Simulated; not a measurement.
# Sc/GaN/Zr: the effect of an inserted layer, part 2 of 3

What does a monolayer at the interface do to tunnelling in Sc/GaN/Zr? The lower electrode is Sc hcp(0001), the upper one Zr hcp(0001); the barrier is GaN zinc blende(111) (whole bilayers). In the first transport cell, after relaxation, the nearest pair of electrode and barrier is Sc–N at 2.04 Å, along the normal, at the lower face and Zr–Ga at 3.14 Å, at a slant, at the upper one. Added layers are forced onto the same net, whatever their own spacing. All share a net of side 3.32 Å, which strains the lower electrode by +0.0 %, the upper one by +2.8 % and the barrier by +3.2 %, against typed lattice constants near PBE's. The first steps treat the bulk electrodes alone.

PBE DFT, plane waves, PAW files (the session's first sound run).

So far, transmission at the Fermi level (a spin, zone mean): step 5 (the open system: T(E), inserted clean, atomic planes in the barrier 6) 0.00104; step 6 (conductance, inserted clean, atomic planes in the barrier 6) 7.5e-4.

### 7. Relaxing the interfaces, 15 atoms, inserted 1 monolayer of Ti at the left face

This step: PBE DFT, plane waves, PAW files.

System of this step: Sc/1 monolayer of Ti/GaN/Zr. The cell holds 15 atoms: 4 Sc, 1 Ti, 3 N, 3 Ga and 4 Zr. Cell: a = 3.320 Å, b = 3.320 Å, c = 44.563 Å, α = 90.0°, β = 90.0°, γ = 120.0°. Vacuum lies along c.

The new interface needs a relaxation of its own, since bond lengths at the faces set the dipole and the overlap. A short slab in vacuum serves: only the barrier and the layers next to it are taken over, and later cells can add or drop layers in the barrier's middle. The dipole correction removes the field that unlike faces would set up across the vacuum.

input.yaml

```yaml
crystal:
  lattice:
    - [3.32, 0.0, 0.0]
    - [-1.66, 2.8752043406, 0.0]
    - [0.0, 0.0, 44.56349349]
  atoms:
    - { symbol: Sc, position: [0.0, 0.0, 0.1795191394] }
    - { symbol: Sc, position: [0.33333333, 0.66666667, 0.2374140619] }
    - { symbol: Sc, position: [0.0, 0.0, 0.2953089843] }
    - { symbol: Sc, position: [0.33333333, 0.66666667, 0.3532039068] }
    - { symbol: Ti, position: [0.66666667, 0.33333333, 0.4148559202] }
    - { symbol: "N", position: [0.66666667, 0.33333333, 0.4678140664] }
    - { symbol: Ga, position: [0.0, 0.0, 0.4822219711] }
    - { symbol: "N", position: [0.0, 0.0, 0.5254456854] }
    - { symbol: Ga, position: [0.33333333, 0.66666667, 0.5398535901] }
    - { symbol: "N", position: [0.33333333, 0.66666667, 0.5830773044] }
    - { symbol: Ga, position: [0.66666667, 0.33333333, 0.5974852091] }
    - { symbol: Zr, position: [0.0, 0.0, 0.6498537196] }
    - { symbol: Zr, position: [0.66666667, 0.33333333, 0.7067294333] }
    - { symbol: Zr, position: [0.0, 0.0, 0.7636051469] }
    - { symbol: Zr, position: [0.66666667, 0.33333333, 0.8204808606] }
kpoints:
  mp_grid: { grid: [8, 8, 1] }
scf:
  occupations: { method: fermi_dirac, width: 0.1 }
  max_iter: 150
hamiltonian:
  xc: pbe
efield:
  axis: 3
  dipole_correction: true
relax:
  f_tol: 0.04
  max_steps: 60
output:
  forces: true
```

The run is started by

```bash
dft run input.yaml --threads 4 --pin off --max-ram 12288MiB --backend cpu --events-out ev --progress --plain --runs-dir out
```

Wall time 64 s (4 threads of Arm Neoverse V2, shared host); peak memory 1.2 GiB; 4.2 min of CPU time.

Relaxation path:

```tsv
step	energy less that of the first step (eV)	largest force component (eV/Å)
1	0.0000	1.8002
2	-0.8190	1.1024
3	-0.9728	1.4324
4	-1.0905	0.2017
5	-1.1037	0.0854
6	-1.1045	0.0410
7	-1.1046	0.0361
```

Forces are held to the 6 operations that the run works with; a distortion that breaks them can't arise in this run.

The atoms that moved most (Å):

```tsv
atom	dx	dy	dz	length
Sc4	0.000	0.000	0.494	0.494
Sc1	0.000	0.000	0.456	0.456
Sc3	0.000	0.000	0.382	0.382
Sc2	0.000	0.000	0.380	0.380
Ga7	0.000	0.000	-0.314	0.314
N8	0.000	0.000	-0.307	0.307
N6	0.000	0.000	-0.299	0.299
Ga9	0.000	0.000	-0.276	0.276
```

This step gave:

- free energy: -40279.5691 eV
- Fermi energy: 6.355 eV

The largest force component on a free atom ends at 0.036 eV/Å. At one or more of this run's solves the program warned of density in the dipole ramp over its bound, where dipole, forces and levels can be off.

### 8. T(E) of the junction, inserted 1 monolayer of Ti at the left face, gap between the electrodes 12.71 Å

This step: PBE DFT, plane waves, PAW files; ballistic transmission by layer matching between semi-infinite leads.

System of this step: Sc/1 monolayer of Ti/GaN/Zr. The cell holds 29 atoms: 11 Sc, 1 Ti, 3 N, 3 Ga and 11 Zr. Its edges and angles: a = 3.320 Å, b = 3.320 Å, c = 77.998 Å, α = 90.0°, β = 90.0°, γ = 120.0°. Regions: left electrode, 11 atoms (11 Sc); barrier, 7 atoms (1 Ti, 3 N and 3 Ga); right electrode, 11 atoms (11 Zr). Vacuum lies along c.

A wide window again for the changed junction, to set beside the clean one.

input.yaml

```yaml
crystal:
  lattice:
    - [3.32, 0.0, 0.0]
    - [-1.66, 2.8752043406, 0.0]
    - [0.0, 0.0, 77.9976152226]
  atoms:
    - { symbol: Sc, position: [0.33333333, 0.66666667, 0.0897463337] }
    - { symbol: Sc, position: [0.0, 0.0, 0.1229720157] }
    - { symbol: Sc, position: [0.33333333, 0.66666667, 0.1561976978] }
    - { symbol: Sc, position: [0.0, 0.0, 0.1894233798] }
    - { symbol: Sc, position: [0.33333333, 0.66666667, 0.2226490619] }
    - { symbol: Sc, position: [0.0, 0.0, 0.2558747439] }
    - { symbol: Sc, position: [0.33333333, 0.66666667, 0.289100426] }
    - { symbol: Sc, position: [0.0, 0.0, 0.322326108] }
    - { symbol: Sc, position: [0.33333333, 0.66666667, 0.3555517901] }
    - { symbol: Sc, position: [0.0, 0.0, 0.3887774721] }
    - { symbol: Sc, position: [0.33333333, 0.66666667, 0.4232982664] }
    - { symbol: Ti, position: [0.66666667, 0.33333333, 0.4540130026] }
    - { symbol: "N", position: [0.66666667, 0.33333333, 0.478604934] }
    - { symbol: Ga, position: [0.0, 0.0, 0.4866403035] }
    - { symbol: "N", position: [0.0, 0.0, 0.5114352475] }
    - { symbol: Ga, position: [0.33333333, 0.66666667, 0.5200665603] }
    - { symbol: "N", position: [0.33333333, 0.66666667, 0.5449010387] }
    - { symbol: Ga, position: [0.66666667, 0.33333333, 0.5545137552] }
    - { symbol: Zr, position: [0.0, 0.0, 0.5862909416] }
    - { symbol: Zr, position: [0.66666667, 0.33333333, 0.617793129] }
    - { symbol: Zr, position: [0.0, 0.0, 0.6502887443] }
    - { symbol: Zr, position: [0.66666667, 0.33333333, 0.6827843595] }
    - { symbol: Zr, position: [0.0, 0.0, 0.7152799748] }
    - { symbol: Zr, position: [0.66666667, 0.33333333, 0.7477755901] }
    - { symbol: Zr, position: [0.0, 0.0, 0.7802712053] }
    - { symbol: Zr, position: [0.66666667, 0.33333333, 0.8127668206] }
    - { symbol: Zr, position: [0.0, 0.0, 0.8452624358] }
    - { symbol: Zr, position: [0.66666667, 0.33333333, 0.8777580511] }
    - { symbol: Zr, position: [0.0, 0.0, 0.9102536663] }
kpoints:
  mp_grid: { grid: [12, 12, 1] }
scf:
  occupations: { method: fermi_dirac, width: 0.1 }
  max_iter: 150
hamiltonian:
  xc: pbe
output:
  transmission:
    kmesh: [12, 12]
    e_range: [-2, 3]
    de: 0.1
    leads: [[4, 6], [23, 25]]
  dos: { projected: true, e_range: [-6, 5], de: 0.05 }
  write_potential: true
  write_density: true
  volumetric_format: npy
  elf: true
```

Elapsed: 5.4 min, on 4 threads; peak memory 4.7 GiB; 20 min of CPU time.

This step gave:

- free energy: -84517.2530 eV
- Fermi energy: 8.931 eV
- transmission at the Fermi level (a spin, zone mean): 0.001119
- channels of the lower lead: 1.417
- channels of the upper lead: 0.7778
- potential step in the lower lead: 49.1 meV
- potential step in the upper lead: 24.9 meV

One spin. Transmission, zone mean against energy, zero at the Fermi level:

energy (eV), transmission, zone mean and a bar:
```
    -2.00      0.017 #####
    -1.80      0.002 #
    -1.70      0.001 
    -1.50      0.002 
    -1.30      0.002 #
    -1.10      0.014 ####
    -1.00      0.024 #######
    -0.80      0.006 ##
    -0.60      0.019 ######
    -0.40      0.002 #
    -0.30      0.000 
    -0.10      0.001 
     0.00      0.001 
     0.10      0.002 
     0.20      0.002 
     0.40      0.003 #
     0.60      0.012 ###
     0.80      0.020 ######
     0.90      0.007 ##
     1.10      0.076 #######################
     1.30      0.041 ############
     1.40      0.048 ##############
     1.60      0.033 ##########
     1.80      0.009 ###
     1.90      0.025 #######
     2.00      0.008 ##
     2.10      0.022 ######
     2.20      0.100 ##############################
     2.30      0.087 ##########################
     2.50      0.016 #####
     2.70      0.014 ####
     2.80      0.024 #######
     3.00      0.042 #############
```

One spin. Table of open channels, zone mean by energy, zero at the Fermi level:

```tsv
energy (eV)	lower lead	upper lead
-2.00	0.632	1.01
-1.80	0.757	0.826
-1.50	0.812	0.618
-1.30	0.812	0.910
-1.00	0.833	1.31
-0.80	0.625	1.60
-0.60	0.521	1.60
-0.30	1.07	0.167
-0.10	1.33	0.625
0.00	1.42	0.778
0.10	1.33	0.819
0.40	0.486	1.16
0.60	0.493	1.40
0.90	0.868	1.30
1.10	1.26	1.11
1.30	1.32	1.49
1.60	0.812	1
1.80	1.10	1.03
2.00	0.993	1.09
2.30	0.993	1.17
2.50	1.13	1.09
2.80	1.17	1.30
3.00	1.17	1.26
```

Transmission over k1 and k2. At 0.0000 eV from the Fermi level.

Ten even steps from '_' (0.00 × 1e-3) to '@' (5.25 × 1e-3):
```
________________##%%%%##
##______________##%%__%%
@@________________@@%%%%
##__________________####
________________________
________________________
________________________
######__________________
@@%%%%@@________________
##%%__%%##______________
__##%%%%##______________
____##@@##______##@@##__
```
Columns: k1 (b1) from -0.5 to 0.417; rows upwards: k2 (b2) from -0.5 to 0.417.

Open channels of the lower lead over k1 and k2. At 0.0000 eV from the Fermi level.

Ten even steps from '0' (0.00) to '9' (2.00):
```
999999999999
995555599909
995555559999
995500055999
995500005599
995500000559
999550000559
999955000559
999995555559
990999555559
999999999999
999999999999
```
Columns: k1 (b1) from -0.5 to 0.417; rows upwards: k2 (b2) from -0.5 to 0.417.

Open channels of the upper lead over k1 and k2. At 0.0000 eV from the Fermi level.

Values, 12 rows by 12 columns:
```
0.00 0.00 0.00 0.00 0.00 0.00 0.00 0.00 2.00 2.00 2.00 2.00
2.00 0.00 0.00 0.00 0.00 0.00 0.00 0.00 2.00 2.00 2.00 2.00
2.00 0.00 0.00 0.00 0.00 0.00 0.00 0.00 0.00 2.00 2.00 2.00
2.00 0.00 0.00 0.00 1.00 3.00 1.00 0.00 0.00 0.00 2.00 2.00
0.00 0.00 0.00 0.00 3.00 2.00 2.00 3.00 0.00 0.00 0.00 0.00
0.00 0.00 0.00 0.00 1.00 2.00 0.00 2.00 1.00 0.00 0.00 0.00
0.00 0.00 0.00 0.00 0.00 3.00 2.00 2.00 3.00 0.00 0.00 0.00
2.00 2.00 2.00 0.00 0.00 0.00 1.00 3.00 1.00 0.00 0.00 0.00
2.00 2.00 2.00 2.00 0.00 0.00 0.00 0.00 0.00 0.00 0.00 0.00
2.00 2.00 2.00 2.00 2.00 0.00 0.00 0.00 0.00 0.00 0.00 0.00
0.00 2.00 2.00 2.00 2.00 0.00 0.00 0.00 0.00 0.00 0.00 0.00
0.00 0.00 2.00 2.00 2.00 0.00 0.00 0.00 2.00 2.00 2.00 0.00
```
Columns: k1 (b1) from -0.5 to 0.417; rows upwards: k2 (b2) from -0.5 to 0.417.

Projected DOS an atom over height of the atomic layer and energy from the Fermi level. Layers: Sc Sc Sc Sc Sc Sc Sc Sc Sc Sc Sc Ti N Ga N Ga N Ga Zr Zr Zr Zr Zr Zr Zr Zr Zr Zr Zr; projections on atoms miss part of the total, and the computed bands can run out at the top of the range; a column is the mean of 2 neighbouring layers, the last of those left over.

Ten even steps from '_' (0.00 states/eV) to '@' (2.42 states/eV), each cell a mean:
```
%%++**++++**______++**####**@@
@@######%%++______::--::::--%%
##********++____..==--::::--**
--==++++==++____..++########**
==--==------____..++++++++**##
----------==____..**++++======
----------==____..--========--
::::::::::--____::==++++++**==
..........::__..::++++++++++++
............__::::==========--
............__::::--==------::
..............::::..::--::::..
............::--::............
__________..------..........__
__________..::::::____________
____________----::____________
____________--..______________
____________--..______________
____________::::______________
____________--....____________
____________..________________
____________..__..____________
```
Columns: height of the atomic layer (Å) from 8.3 to 71 (not evenly spaced); rows upwards: energy from the Fermi level (eV) from -6 to 0.35.

Electrostatic potential energy in the ca plane at fractional y = 0.000, with atoms of Sc and Ga and N and Zr within 0.2 Å of it. With pseudopotentials it is smooth inside the atoms' cores, unlike the true potential.

Values in eV, 5 rows by 16 columns, each cell a mean:
```
-27 -14   9   9  12  11  10   0 -14  -2 -22  10  12  11   9 -18
  2   5   9   4   8   6   6   8   3   9   7   7  11   7   9   4
  9  10   8  -1   7   2   4   9   9  10   5   4  10   3   8   9
 -5   1   9   6  10   8   8   6  -3   7   4   9  11   9   9  -1
-33 -19   9  10  12  12  10  -2 -14  -7 -32  10  12  11   9 -22
```
Columns run along c (16.0 Å, from fractional 0.38 to 0.59 of the cell; values clipped at the 3rd and 97th percentile), rows up along a (3.3 Å). Atoms in or near the plane, at fractional coordinates: Sc at (0.39, 0.00), Ga at (0.49, 0.00), N at (0.51, 0.00).

Valence density in the ca plane at fractional y = 0.000, with atoms of Sc and Ga and N and Zr within 0.2 Å of it. It is the smooth field of the valence electrons, not physical close to the nuclei.

Ten steps, logarithmic in the rise over the least value, from '0' (0 e/Å³) to '9' (39 e/Å³), each cell a mean:
```
00000000025653100000000000000026862234431000
00000000013431000000000000000012321123321000
00000000001110000000000000000011110001110000
00001000000000000011000011000011100000010000
00011100000000000011000011100011000000011000
00000000000000000000000001000011100000110000
00000000002221000000000000000011211012210000
00000000024542000000000000000014642134421000
00000000035664100000000000000027983244431000
```
Columns run along c (16.0 Å, from fractional 0.34 to 0.54 of the cell), rows up along a (3.3 Å). Atoms in or near the plane, at fractional coordinates: Sc at (0.39, 0.00), Ga at (0.49, 0.00), N at (0.51, 0.00).

ELF in the ca plane at fractional y = 0.000, with atoms of Sc and Ga and N and Zr within 0.2 Å of it. It is the smooth field of the valence electrons, not physical close to the nuclei.

Values, 5 rows by 16 columns, each cell a mean:
```
0.44 0.41 0.58 0.26 0.39 0.41 0.58 0.32 0.19 0.13 0.26 0.68 0.63 0.06 0.09 0.12
0.23 0.23 0.20 0.30 0.12 0.16 0.28 0.12 0.25 0.36 0.18 0.43 0.31 0.21 0.40 0.24
0.19 0.41 0.26 0.38 0.13 0.15 0.18 0.15 0.31 0.53 0.12 0.15 0.19 0.32 0.54 0.26
0.27 0.22 0.32 0.27 0.16 0.20 0.36 0.15 0.22 0.27 0.22 0.59 0.42 0.14 0.30 0.22
0.50 0.45 0.52 0.28 0.48 0.49 0.64 0.39 0.20 0.12 0.25 0.58 0.63 0.06 0.05 0.09
```
Columns run along c (16.0 Å, from fractional 0.36 to 0.57 of the cell), rows up along a (3.3 Å). Atoms in or near the plane, at fractional coordinates: Sc at (0.39, 0.00), Ga at (0.49, 0.00), N at (0.51, 0.00).

At the Fermi level the transmission is 0.0011, as a zone mean for one spin on this coarse mesh. In the worse lead the potential repeats within 49 meV, which the program flags as too much for a lead, so G carries that doubt.

### 9. Conductance, inserted 1 monolayer of Ti at the left face, gap between the electrodes 12.71 Å

The conductance of the changed junction, on the mesh and energies of the first conductance run.

input.yaml: that of step 8 with these lines changed.

```diff
@@ -44,10 +44,5 @@
   transmission:
-    kmesh: [12, 12]
-    e_range: [-2, 3]
-    de: 0.1
+    kmesh: [30, 30]
+    e_range: [-0.26, 0.27]
+    de: 0.0375
     leads: [[4, 6], [23, 25]]
-  dos: { projected: true, e_range: [-6, 5], de: 0.05 }
-  write_potential: true
-  write_density: true
-  volumetric_format: npy
-  elf: true
```

It took 9.2 min on 4 threads; peak memory 4 GiB.

This step gave:

| Property | Result |
| --- | --- |
| transmission at the Fermi level (a spin, zone mean) | 8.96e-4 |
| channels of the lower lead | 1.433 |
| channels of the upper lead | 0.6444 |
| junction conductance | 7.72e11 S/m² |
| error estimates by source, in the log's order | 2.1, 3.1, 8.7, 56.9, 18.1 % |
| resistance-area product beyond the leads | 1.294 Ω um² |

One spin. Transmission, zone mean against energy, zero at the Fermi level:

```tsv
energy (eV)	transmission, zone mean
-0.260	1.7e-4
-0.223	3.2e-4
-0.185	6.0e-4
-0.147	5.7e-4
-0.110	7.5e-4
-0.072	7.8e-4
-0.035	9.1e-4
0.003	9.0e-4
0.040	9.8e-4
0.077	0.00128
0.115	0.00173
0.152	0.00202
0.190	0.00222
0.228	0.00362
0.265	0.00325
```

One spin. Open channels, zone mean against energy, zero at the Fermi level:

```tsv
energy (eV)	lower lead	upper lead
-0.260	1.12	0.307
-0.223	1.15	0.38
-0.185	1.23	0.447
-0.147	1.26	0.493
-0.110	1.32	0.533
-0.072	1.39	0.587
-0.035	1.39	0.644
0.003	1.43	0.644
0.040	1.43	0.684
0.077	1.44	0.751
0.115	1.37	0.771
0.152	1.09	0.878
0.190	0.76	1.07
0.228	0.653	1.09
0.265	0.584	1.06
```

Transmission over k1 and k2. At 0.0025 eV from the Fermi level.

Ten even steps from '0' (0.00 × 1e-3) to '9' (6.22 × 1e-3), each cell a mean:
```
000000033300000000006689976100
000000000000000000006677776630
000000000000000000006665114665
600000000000000000004687200687
730000000000000000000589732699
750000000000000000000047876678
630000000000000000000003366666
200000000000000000000000022222
000000000000000000000000000000
000000000000000000000000000000
000000000000000000000000000000
000000000000000000000000000000
000000000000000000000000000000
000000000000000000000000000000
666666210000000000000000000001
787667763000000000000000000005
798645897400000000000000000004
688600388620000000000000000000
266630057660000000000000000000
005666666660000000000000000000
000367998660000000000222000000
000016688660000000004577440000
```
Columns: k1 (b1) from -0.5 to 0.467; rows upwards: k2 (b2) from -0.5 to 0.467.

G = 7.7e11 S/m² (1/G = 1.30 Ω µm²), 1.2 times the clean junction, a change inside the error estimates. The largest error estimate is 57 %, from the leads' potential steps. In the worse lead the potential repeats within 49 meV, which the program flags as too much for a lead, so G carries that doubt.

### 10. Relaxing the interfaces, 15 atoms, inserted 1 monolayer of Hf at the left face

This step: PBE DFT, plane waves, PAW files.

System of this step: Sc/1 monolayer of Hf/GaN/Zr. The cell holds 15 atoms: 4 Sc, 1 Hf, 3 N, 3 Ga and 4 Zr. Cell: a = 3.320 Å, b = 3.320 Å, c = 44.895 Å, α = 90.0°, β = 90.0°, γ = 120.0°. Vacuum lies along c.

input.yaml

```yaml
crystal:
  lattice:
    - [3.32, 0.0, 0.0]
    - [-1.66, 2.8752043406, 0.0]
    - [0.0, 0.0, 44.8945224585]
  atoms:
    - { symbol: Sc, position: [0.0, 0.0, 0.1781954582] }
    - { symbol: Sc, position: [0.33333333, 0.66666667, 0.2356634935] }
    - { symbol: Sc, position: [0.0, 0.0, 0.2931315287] }
    - { symbol: Sc, position: [0.33333333, 0.66666667, 0.350599564] }
    - { symbol: Hf, position: [0.66666667, 0.33333333, 0.4158293049] }
    - { symbol: "N", position: [0.66666667, 0.33333333, 0.47173813] }
    - { symbol: Ga, position: [0.0, 0.0, 0.4860397983] }
    - { symbol: "N", position: [0.0, 0.0, 0.5289448032] }
    - { symbol: Ga, position: [0.33333333, 0.66666667, 0.5432464715] }
    - { symbol: "N", position: [0.33333333, 0.66666667, 0.5861514765] }
    - { symbol: Ga, position: [0.66666667, 0.33333333, 0.6004531448] }
    - { symbol: Zr, position: [0.0, 0.0, 0.652435517] }
    - { symbol: Zr, position: [0.66666667, 0.33333333, 0.7088918586] }
    - { symbol: Zr, position: [0.0, 0.0, 0.7653482002] }
    - { symbol: Zr, position: [0.66666667, 0.33333333, 0.8218045418] }
kpoints:
  mp_grid: { grid: [8, 8, 1] }
scf:
  occupations: { method: fermi_dirac, width: 0.1 }
  max_iter: 150
hamiltonian:
  xc: pbe
efield:
  axis: 3
  dipole_correction: true
relax:
  f_tol: 0.04
  max_steps: 60
output:
  forces: true
```

Elapsed: 75 s, on 4 threads; peak memory 1.3 GiB; 4.9 min of CPU time.

The steps of the relaxation:

```tsv
step	energy less that of the first step (eV)	largest force component (eV/Å)
1	0.0000	1.9002
2	-0.8070	0.9407
3	-0.9377	1.7801
4	-1.0776	0.2018
5	-1.0875	0.0937
6	-1.0885	0.0449
7	-1.0887	0.0228
```

Forces are held to the 6 operations that the run works with; a distortion that breaks them can't arise in this run.

The atoms that moved most (Å):

```tsv
atom	dx	dy	dz	length
Sc4	0.000	0.000	0.475	0.475
Sc1	0.000	0.000	0.434	0.434
Sc3	0.000	0.000	0.366	0.366
Sc2	0.000	0.000	0.357	0.357
N6	0.000	0.000	-0.309	0.309
Ga7	0.000	0.000	-0.303	0.303
N8	0.000	0.000	-0.295	0.295
Ga9	0.000	0.000	-0.266	0.266
```

Final coordinates:

```cif
data_structure
_symmetry_space_group_name_H-M 'P 1'
_symmetry_Int_Tables_number 1
_cell_length_a 3.3200
_cell_length_b 3.3200
_cell_length_c 44.8945
_cell_angle_alpha 90.000
_cell_angle_beta 90.000
_cell_angle_gamma 120.000
_cell_volume 428.55
loop_
_atom_site_label
_atom_site_type_symbol
_atom_site_fract_x
_atom_site_fract_y
_atom_site_fract_z
_atom_site_occupancy
Sc1 Sc 0.00000 0.00000 0.18787 1
Sc2 Sc 0.33333 0.66667 0.24361 1
Sc3 Sc 0.00000 0.00000 0.30129 1
Sc4 Sc 0.33333 0.66667 0.36117 1
Hf5 Hf 0.66667 0.33333 0.41902 1
N6 N 0.66667 0.33333 0.46485 1
Ga7 Ga 0.00000 0.00000 0.47928 1
N8 N 0.00000 0.00000 0.52237 1
Ga9 Ga 0.33333 0.66667 0.53731 1
N10 N 0.33333 0.66667 0.58049 1
Ga11 Ga 0.66667 0.33333 0.59715 1
Zr12 Zr 0.00000 0.00000 0.65237 1
Zr13 Zr 0.66667 0.33333 0.70711 1
Zr14 Zr 0.00000 0.00000 0.76579 1
Zr15 Zr 0.66667 0.33333 0.81879 1
```

The largest force component on a free atom ends at 0.023 eV/Å. At one or more of this run's solves the program warned of density in the dipole ramp over its bound, where dipole, forces and levels can be off.

(Continued in part 3 of 3.)

[Logs are printed without paths, hosts, clocks, repeated set-up lines and the standing remarks that a program may print on its own settings, such as how far it seeks lower states.]

[Hosts, paths, dates, database ids (printed as entryN), source tags and the programs' standing remarks are cut or masked in the printed files.]
